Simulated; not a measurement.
# Band gap of SnS2 (1T monolayer) from density functionals to GW

Aim: the gap of SnS2 (1T monolayer) at several levels of theory on one structure, with the time that each takes.

Method: density functionals, hybrids and G0W0, plane waves, PAW.

## Step 1: The starting structure

The cell holds 3 atoms: 1 Sn and 2 S. Cell: a = 3.667 Å, b = 3.667 Å, c = 29.100 Å, α = 90.0°, β = 90.0°, γ = 120.0°. Vacuum lies along c.

The structure was relaxed with PBE-D3(BJ). At the settings of the band run the largest force is still 0.07 eV/Å. The runs that relaxed it are not among those shown. The Coulomb interaction is cut off across the vacuum.

## Step 2: PBE on the 6×6×1 mesh

The cheap functional maps the bands first; the places of the edges decide which points the dearer methods must see.

This step: DFT, PBE, plane waves, PAW; PAW set soft_1.

The input, input.yaml:

```yaml
crystal:
  lattice:
    - [3.6665370503, 0.0, 0.0]
    - [-1.8332685251, 3.1753142295, 0.0]
    - [0.0, 0.0, 29.1]
  atoms:
    - { symbol: Sn, position: [0.0, 0.0, 0.5] }
    - { symbol: S, position: [0.3333333333, 0.6666666667, 0.5509605656] }
    - { symbol: S, position: [0.6666666667, 0.3333333333, 0.4490394344] }
  periodic: [true, true, false]
kpoints:
  mp_grid: { grid: [6, 6, 1] }
  band_path:
    path:
      - [0, 0, 0]
      - [0.5, 0, 0]
      - [0.3333333333333, 0.3333333333333, 0]
      - [0, 0, 0]
    npoints: 10
hamiltonian:
  xc: pbe
  pseudopotentials: { kind: paw, paw: { folder: soft_1 } }
scf:
  occupations: { method: fermi_dirac, width: 0.02 }
  n_extra_bands: 5
output:
  eigenvalues: true
  forces: true
  stress: true
  write_density: true
  write_potential: true
  elf: true
  volumetric_format: npy
```

Started as:

```sh
$ dft run input.yaml --threads 3 --pin off --max-ram 92160MiB --backend cuda --events-out ev --progress --plain --runs-dir out --devices 1 --max-vram 13GiB
```

Numbers of over 12 decimals in the logs are rounded to 6 here.

Log:

```text
scf.n_extra_bands = 5 over 13 filled bands (N_el = 26.0): the run solves 18 bands
GPUs: using 1 of 1 available (devices: 1).
Engine: dft, x86_64-unknown-linux-gnu
Pseudopotentials: kind: paw
Pseudopotential: Sn, paw, valence charge 14, recommended cutoff 420 eV (normal), soft_1/Sn.paw
Pseudopotential: S, paw, valence charge 6, recommended cutoff 420 eV (normal), soft_1/S.paw
Functional definition: PBE
  parameter kappa = 0.804
  parameter beta = 0.066725
  exchange = pbe_x(kappa = kappa, mu = beta*pi^2/3)
  correlation = pbe_c(beta = beta)
device memory: the entry about to start is reckoned to put 3.1 GiB on a device that reports 36.3 GiB free (of which the cap on the GPU budget leaves the run 13.0 GiB)
GPU FFT provider: cuFFT
GPU libraries: cuBLAS 13.8.2, cuFFT 12.4.0, cuSOLVER 12.3.4
Crystal: 3 atoms, lattice volume = 338.794 Å³
Basis set: ecut = 420 eV, 6577 PW (Γ), exchange–correlation on 50×50×400 points (8 copies of the dense FFT grid, shifted against one another)
Bands: 18, of which v1, the nominal top of the filled ones, is band 13 counted from 1 (12 counted from 0)
Symmetry: 12 space group operations
Space group: P-3m1 (ITA 164), of the structure as read, at distance tolerance 7.0e-5 Å
k-points: 7 of 36
Non-local potential: Sn, projectors of the file, l = 0: 2, l = 1: 2, l = 2: 2, l = 3: 1
Non-local potential: S, projectors of the file, l = 0: 2, l = 1: 2, l = 2: 1
PAW form: soft (Blöchl's): semilocal exchange-correlation on the pseudo side does not see the compensation charge
PAW one-centre angular grid: Sn, 590 points (default); XC on 64 Gauss nodes
PAW one-centre angular grid: S, 110 points (default); XC on 64 Gauss nodes
Initial density: superposition of atomic densities (neutral atoms: chi_scale 0, normalization atom)
Initial wavefunctions: pseudopotential atomic-orbital guess
GPU buffer pool allocated for 125000 grid points (all kernels)
GPU transforms: local potential and band sums: pruned to the plane-wave sphere, on 25×25×200
Functional: x = pbe(κ = 0.804, μ = 0.219515), c = pbe(β = 0.066725)
SCF iter   1: F=—  HF=-7830.067152 eV  |F-HF|=—  |Δ(HF+E_count)|=         —  Δρ=1.83e-2  dr2=1.80e0  ethr=3.10e-3  ⟨swp⟩=16.4  Hψ=1367  notcnv=0
preconditioner: auto → none  [insulator: Δε(μ)=2.060 eV  Ē_g=16.016 eV  σ=0.020 eV  W_gap=1.00  n_scr=16 (ndim 8)  ℏωp=10.3 eV  f_vac=0.760  D(μ)=0.00/eV (n_scr^D=0)  ε∞_Penn≈1.4]
SCF iter   2: F=—  HF=-7829.625670 eV  |F-HF|=—  |Δ(HF+E_count)|=   4.41e-1  Δρ=8.55e-3  dr2=3.87e-1  ethr=3.10e-3  ⟨swp⟩=4.9  Hψ=407  notcnv=0  defer=7
SCF iter   3: F=—  HF=-7829.548826 eV  |F-HF|=—  |Δ(HF+E_count)|=   7.68e-2  Δρ=4.37e-3  dr2=6.54e-2  ethr=1.49e-3  ⟨swp⟩=4.3  Hψ=276  notcnv=0  defer=7
SCF iter   4: F=—  HF=-7829.542912 eV  |F-HF|=—  |Δ(HF+E_count)|=   5.91e-3  Δρ=1.79e-3  dr2=7.50e-3  ethr=2.52e-4  ⟨swp⟩=3.9  Hψ=292  notcnv=0  defer=7
SCF iter   5: F=—  HF=-7829.543066 eV  |F-HF|=—  |Δ(HF+E_count)|=   1.54e-4  Δρ=3.29e-4  dr2=2.52e-4  ethr=2.89e-5  ⟨swp⟩=3.9  Hψ=241  notcnv=0  defer=7
SCF iter   6: F=—  HF=-7829.543145 eV  |F-HF|=—  |Δ(HF+E_count)|=   7.84e-5  Δρ=5.62e-5  dr2=8.03e-6  ethr=9.70e-7  ⟨swp⟩=2.6  Hψ=240  notcnv=0  defer=7
SCF iter   7: F=—  HF=-7829.543230 eV  |F-HF|=—  |Δ(HF+E_count)|=   8.57e-5  Δρ=2.67e-5  dr2=2.01e-6  ethr=3.09e-8  ⟨swp⟩=3.1  Hψ=298  notcnv=0  defer=7
SCF iter   8: F=—  HF=-7829.543229 eV  |F-HF|=—  |Δ(HF+E_count)|=   9.28e-7  Δρ=1.00e-5  dr2=2.37e-7  ethr=7.73e-9  ⟨swp⟩=2.1  Hψ=213  notcnv=0  defer=7
SCF iter   9: F=-7829.543229 eV  HF=-7829.543229 eV  |F-HF|=1.13e-8  |Δ(HF+E_count)|=   1.48e-7  Δρ=1.84e-6  dr2=1.18e-8  ethr=3.85e-10  ⟨swp⟩=27.0  Hψ=1583  notcnv=0
SCF 1 converged in 9 iterations: F = -7829.543229 eV  dr2 = 1.18e-8
[...]
device memory: the entry about to start is reckoned to put 1.9 GiB on a device that reports 36.2 GiB free (of which the cap on the GPU budget leaves the run 13.0 GiB)
NSCF: frozen V_eff on 31 k-points, pencils in batches of 32, up to order 80
SCF converged after 9 iterations
Free energy (F): -7829.543229 eV
Harris-Foulkes:  -7829.543229 eV  (|F-HF|=1.13e-8)
Internal energy: -7829.543229 eV  (E = F + TS)
E sigma→0 (E₀):  -7829.543229 eV
Fermi energy:    -5.975205 eV
--- Per-component energies (eV) ---
  E_band       = -458.769970
  E_kinetic    = 378.613472
  E_local      = -32661.793374  (includes V_loc(G=0)·N_el)
  E_nonlocal   = 214.308076
  E_hartree    = 16100.178919
  E_xc         = -302.105585
  E_vxc        = -243.762994  (∫ρ·V_xc dr)
  E_paw        = -5589.121943  (= ΣΔE_a)
  E_vpaw       = -346.504164  (= ΣTr[D̂ρ^β])
  E_aug_tail   = 0.000294  (compensation charges beyond the density's cutoff)
  E_ewald      = 14030.376912
  E_smearing   = -0.000000  (= −TS)
  E_closure    = 0.000000  (closes the sum)
  Σ components = -7829.543229   (vs F -7829.543229, Δ=0.00e0)
--- Forces (eV/Å), atoms counted from 1 ---
  atom   1  Sn     0.00000000     0.00000000     0.00000000
  atom   2  S     -0.00000000     0.00000000     0.07439745
  atom   3  S      0.00000000    -0.00000000    -0.07439745
  max |Σ_I F_I| component: 9.25e-18 eV/Å
--- 2D stress c σ (N/m, compression-positive) ---
        1.025013      -0.000000       0.000000
        0.000000       1.025013       0.000000
        0.000000       0.000000       0.000000
  P = ½ c Tr σ = 1.0250 N/m
--- Band table (eV; the first three rows and the last of 7) ---
  k-point 0: bands = [... 9 lower, -7.2344, -7.2344, -6.8573, -6.8573, -4.3410, -2.9108, -1.3066, -1.3066, ... 1 higher]
  k-point 1: bands = [... 9 lower, -7.8802, -7.8319, -7.4902, -6.7703, -3.8201, -2.0745, -1.1092 (-1.1092°), -0.7317, ... 1 higher]
  k-point 2: bands = [... 9 lower, -8.7780, -8.6638, -7.2880, -6.9260, -4.6829, -1.8232, -0.5615, -0.1577, ... 1 higher]
  k-point 6: bands = [... 9 lower, -10.2947, -9.8863, -7.4117, -7.4117, -4.1042, -0.6363, -0.6363, 0.7779, ... 1 higher]
  ° read free of the cell's end (the report's vacuum.weakly_bound_levels)
```

The job ended after 9.3 s (1 × NVIDIA H100 80GB HBM3 (shared by 6 runs) with 3 threads of AMD EPYC 7R13 (Zen 3), shared host; peak memory 1 GiB; 13 s of CPU time).

This step gave:

- filled bands: 13
- gap: 1.572 eV
- valence top at: k = (0.150, 0.000, 0.000)
- conduction bottom at: M
- least direct gap: 1.831 eV
- cell height: 29.10 Å
- thickness between outer atoms: 2.966 Å
- ionisation potential (top face): 6.766 eV
- electron affinity (top face): 5.194 eV

The gap is indirect, with the least direct gap 0.26 eV higher.

## Step 3: PBE+SOC on the 6×6×1 mesh

Spin-orbit coupling can split or shift the edges; a non-collinear run measures by how much.

This step: DFT, PBE with spin-orbit coupling, plane waves, PAW; PAW set soft_1.

The input, input.yaml:

```yaml
crystal:
  lattice:
    - [3.6665370503, 0.0, 0.0]
    - [-1.8332685251, 3.1753142295, 0.0]
    - [0.0, 0.0, 29.1]
  atoms:
    - { symbol: Sn, position: [0.0, 0.0, 0.5] }
    - { symbol: S, position: [0.3333333333, 0.6666666667, 0.5509605656] }
    - { symbol: S, position: [0.6666666667, 0.3333333333, 0.4490394344] }
  periodic: [true, true, false]
kpoints:
  mp_grid: { grid: [6, 6, 1] }
  band_path:
    path:
      - [0.0, 0.0, 0.0]
      - [0.5, 0.0, 0.0]
      - [0.3333333333, 0.3333333333, 0.0]
      - [0.15, 0.0, 0.0]
    npoints: 1
hamiltonian:
  xc: pbe
  pseudopotentials: { kind: paw_fr, paw: { folder: soft_1 } }
scf:
  occupations: { method: fixed }
  n_extra_bands: 10
magnetization:
  noncollinear: true
  spin_orbit: true
output:
  eigenvalues: true
  forces: true
  stress: true
```

Log:

```text
[...]
GPUs: using 1 of 1 available (devices: 1).
[...]
non-collinear run that drives no moment, with spin-orbit: no starting moment large enough to seed its density (crystal.atoms[].spin), no starting occupations that ask for one, no magnetisation constraint and no magnetic field, so the semilocal B_xc is pinned to zero
[...]
GPU FFT provider: cuFFT
GPU libraries: cuBLAS 13.8.2, cuFFT 12.4.0, cuSOLVER 12.3.4
Crystal: 3 atoms, lattice volume = 338.794 Å³
Basis set: ecut = 420 eV, 6577 PW (Γ), exchange–correlation on 50×50×400 points (8 copies of the dense FFT grid, shifted against one another)
Bands: 36, of which v1, the nominal top of the filled ones, is band 26 counted from 1 (25 counted from 0)
Symmetry: 12 space group operations + 12 with time reversal
[...]
k-points: 7 of 36
[...]
--- Forces (eV/Å), atoms counted from 1 ---
  atom   1  Sn    -0.00000000     0.00000000     0.00000000
  atom   2  S     -0.00000000     0.00000000     0.07074447
  atom   3  S      0.00000000    -0.00000000    -0.07074447
  max |Σ_I F_I| component: 2.78e-17 eV/Å
--- 2D stress c σ (N/m, compression-positive) ---
        1.005103      -0.000000       0.000000
        0.000000       1.005103       0.000000
        0.000000       0.000000       0.000000
  P = ½ c Tr σ = 1.0051 N/m
--- Band table (eV; the first three rows and the last of 7) ---
  k-point 0: bands = [... 22 lower, -6.8789, -6.8789, -6.8327, -6.8327, -4.3358, -4.3358, -2.9497, -2.9497, ... 6 higher]
  k-point 1: bands = [... 22 lower, -7.4856, -7.4856, -6.7680, -6.7680, -3.8177, -3.8177, -2.1183, -2.1183, ... 6 higher]
  k-point 2: bands = [... 22 lower, -7.2883, -7.2883, -6.9233, -6.9233, -4.6797, -4.6797, -1.8446, -1.8446, ... 6 higher]
  k-point 6: bands = [... 22 lower, -7.4162, -7.4162, -7.4055, -7.4055, -4.1000, -4.1000, -0.7568, -0.7568, ... 6 higher]
  ° read free of the cell's end (the report's vacuum.weakly_bound_levels)
[key lines of the parts left out:]
SCF converged after 8 iterations
Magnetization: |M| = 0.0000 μB,  M = (+0.0000, +0.0000, +0.0000) μB
Free energy (F): -7831.690045 eV
Fermi energy:    -6.767970 eV
```

Run time: 11 s. Hardware: 1 × NVIDIA H100 80GB HBM3 (shared by 6 runs) with 3 threads; peak memory 0.99 GiB.

This step gave:

```yaml
gap: 1.575 eV
valence_top_at: k = (0.150, 0.000, 0.000)
conduction_bottom_at: M
least_direct_gap: 1.833 eV
cell_height: 29.10 Å
thickness_between_outer_atoms: 2.966 Å
ionisation_potential_top_face: 6.763 eV
electron_affinity_top_face: 5.189 eV
```

The gap is that of PBE.

## Step 4: HSE06 on the 6×6×1 mesh

The screened hybrid is the usual rung above semilocal functionals: a quarter of exact exchange, cut off beyond a few ångström.

This step: DFT, HSE06, plane waves, PAW; PAW set soft_1.

input.yaml, the sections that differ from step 3:

```yaml
hamiltonian:
  xc: hse06
  pseudopotentials: { kind: paw, paw: { folder: soft_1 } }
scf:
  occupations: { method: fixed }
  n_extra_bands: 5
output:
  eigenvalues: true
# crystal, kpoints: as in step 3
# magnetization: removed
```

Log:

```text
[...]
GPUs: using 1 of 1 available (devices: 1).
[...]
davidson cushion auto → on  (no smearing: the cushion is to keep the highest requested band from converging to the state above it; pin scf.eigensolver.cushion to override)
[...]
GPU FFT provider: cuFFT
GPU libraries: cuBLAS 13.8.2, cuFFT 12.4.0, cuSOLVER 12.3.4
Crystal: 3 atoms, lattice volume = 338.794 Å³
Basis set: ecut = 420 eV, 6577 PW (Γ)
[...]
k-point 0: bands = [... 9 lower, -7.9230, -7.9230, -7.4893, -7.4893, -4.0523, -2.6133, -0.8663, -0.8663, ... 1 higher]
  k-point 1: bands = [... 9 lower, -8.6238, -8.5444, -8.2439, -7.3948, -3.5036, -1.7225, -0.7153, -0.2333, ... 1 higher]
  k-point 2: bands = [... 9 lower, -9.6318, -9.4819, -8.0297, -7.5677, -4.4461, -1.4522, -0.1910, 0.3969, ... 1 higher]
  k-point 6: bands = [... 9 lower, -11.2777, -10.8180, -8.1412, -8.1412, -3.7970, -0.1801, -0.1801, 1.4286, ... 1 higher]
  the weakly bound empty levels are not read free of the cell's end (exact_exchange)
[key lines of the parts left out:]
Free energy (F): -7834.751897 eV
Fermi energy:    -7.394788 eV
```

It took 24 s on 1 × NVIDIA H100 80GB HBM3 (shared by 6 runs) with 3 threads; peak memory 1.2 GiB.

Numbers from this step:

```
gap                             : 2.392 eV
valence top at                  : k = (0.150, 0.000, 0.000)
conduction bottom at            : M
least direct gap                : 2.681 eV
ionisation potential (top face) : 7.390 eV
electron affinity (top face)    : 4.998 eV
```

The gap stands +0.82 eV against PBE.

## Step 5: G0W0@PBE, 6×6×1 mesh, 450 empty bands, screening to 70 eV, PAW set soft_1 files

G0W0 replaces the xc potential by the self-energy, built once from these orbitals. Only a window of levels is corrected, while the sums run over the empty bands that the input names. This step takes PAW set soft_1 files.

This step: G0W0 on PBE, plane waves, PAW; PAW set soft_1.

The input, input.yaml:

```yaml
crystal:
  lattice:
    - [3.6665370503, 0.0, 0.0]
    - [-1.8332685251, 3.1753142295, 0.0]
    - [0.0, 0.0, 29.1]
  atoms:
    - { symbol: Sn, position: [0.0, 0.0, 0.5] }
    - { symbol: S, position: [0.3333333333, 0.6666666667, 0.5509605656] }
    - { symbol: S, position: [0.6666666667, 0.3333333333, 0.4490394344] }
  periodic: [true, true, false]
kpoints:
  mp_grid: { grid: [6, 6, 1] }
hamiltonian:
  xc: pbe
  pseudopotentials: { kind: paw, paw: { folder: soft_1 } }
scf:
  occupations: { method: fixed }
  convergence: { dr2_threshold: 1.0e-10 }
gw:
  n_empty_bands: 450
  ecut_chi: 70.0
  qp_bands: [v2, c2]
  qp_kpoints: band_edges
  screening: { model: contour_deformation }
```

Log:

```text
GPUs: using 1 of 1 available (devices: 1).
[...]
GPU FFT provider: cuFFT
GPU libraries: cuBLAS 13.8.2, cuFFT 12.4.0, cuSOLVER 12.3.4
Crystal: 3 atoms, lattice volume = 338.794 Å³
Basis set: ecut = 420 eV, 6577 PW (Γ)
Bands: 17, of which v1, the nominal top of the filled ones, is band 13 counted from 1 (12 counted from 0)
Symmetry: 12 space group operations
[...]
k-points: 7 of 36
[...]
1    15     -2.0745    -7.8058    -3.7603   -12.2593  0.7752    -1.3723    -1.3813  root
[...]
6    12     -7.4118   -17.7225     2.2853   -14.7857  0.7179    -8.0775    -8.0633  root
     6    13     -7.4118   -17.7225     2.2853   -14.7857  0.7179    -8.0775    -8.0633  root
     6    14     -4.1043   -11.1423    -3.2148   -15.2340  0.7501    -3.2086    -3.2273  root
     6    15     -0.6364    -7.7876    -4.0478   -12.6443  0.7710     0.1932     0.1725  root
[key lines of the parts left out:]
SCF converged after 11 iterations
Free energy (F): -7829.543262 eV
Fermi energy:    -6.770367 eV
```

Elapsed: 23 s, on 1 × NVIDIA H100 80GB HBM3 (shared by 6 runs) with 3 threads; peak memory 1.8 GiB; 35 s of CPU time.

Numbers from this step:

```yaml
bands_summed: 463
plane_waves_in_the_screening_matrix: 477
g0w0_gap_on_the_mesh: 2.857 eV
k_of_the_valence_top: 0, 0.1667, 0
k_of_the_conduction_bottom: 0, -0.5, 0
starting_gap_on_the_mesh: 1.576 eV
least_direct_g0w0_gap_on_the_computed_points: 3.149 eV
```

The gap on the mesh goes from 1.58 eV to 2.86 eV, a correction of +1.28 eV. Between the two edge states, bare exchange in place of the xc potential would open the gap by 5.99 eV, and correlation takes back 4.71 eV.

## Step 6: The ladder

Times are wall times on 1 × NVIDIA H100 80GB HBM3 (shared by 6 runs) with 3 threads of AMD EPYC 7R13 (Zen 3), shared host, good to a factor of about two. G0W0 rows are gaps on the mesh, lowered by the amount that the mesh misses the start's edges, a rough step that assumes the same correction there, and left as they are where G0W0 moved an edge. Each GW time includes its own self-consistent start, and the row with a band path holds that path's cost.

| level | mesh | empty bands, cutoff | gap (eV) | least direct gap (eV) | time |
| --- | --- | --- | --- | --- | --- |
| PBE | 6×6×1 | - | 1.57 | 1.83 | 9.3 s |
| PBE+SOC | 6×6×1 | - | 1.57 | 1.83 | 11 s |
| HSE06 | 6×6×1 | - | 2.39 | 2.68 | 24 s |
| G0W0@PBE | 6×6×1 | 450, 70 eV | 2.85 | - | 23 s |

## Step 7: Outcome

```
PBE              : 1.57 eV
PBE+SOC          : 1.57 eV
HSE06            : 2.39 eV
G0W0@PBE         : 2.85 eV (463 bands)
how G0W0 is read : gap on the mesh, lowered by the amount that the mesh misses the start's edges, a rough step that assumes the same correction there
known limits     : not at the basis limit; coarse mesh for a sheet; no spin-orbit coupling
```

No functional comes within 0.25 eV of G0W0@PBE. Of the functionals, HSE06 lies nearest G0W0@PBE (−0.46 eV). Spin-orbit coupling changes the PBE gap by +0.003 eV; only rows marked SOC hold it. Bands and cutoff are finite, so the gap is not at the basis limit. The miss can reach some tenths of an eV and take either sign; the mesh is an error of its own. The mesh in the plane is coarse for a sheet; gap and any exciton binding can still move on denser ones.

[Paths, hosts, dates, memory and timing lines, banners, echoed tables and standing remarks are left out of the program output.]

[Logs are printed without paths, hosts, clocks, repeated set-up lines and the standing remarks that a program may print on its own settings, such as how far it seeks lower states.]

[Runs of the session that timed out or met a known fault of the program may be left out.]

[Cells called generated may have been cut or substituted from an entry of the Crystallography Open Database or the Materials Project.]

[Hosts, paths, dates, database ids (printed as entryN), source tags and the programs' standing remarks are cut or masked in the printed files.]
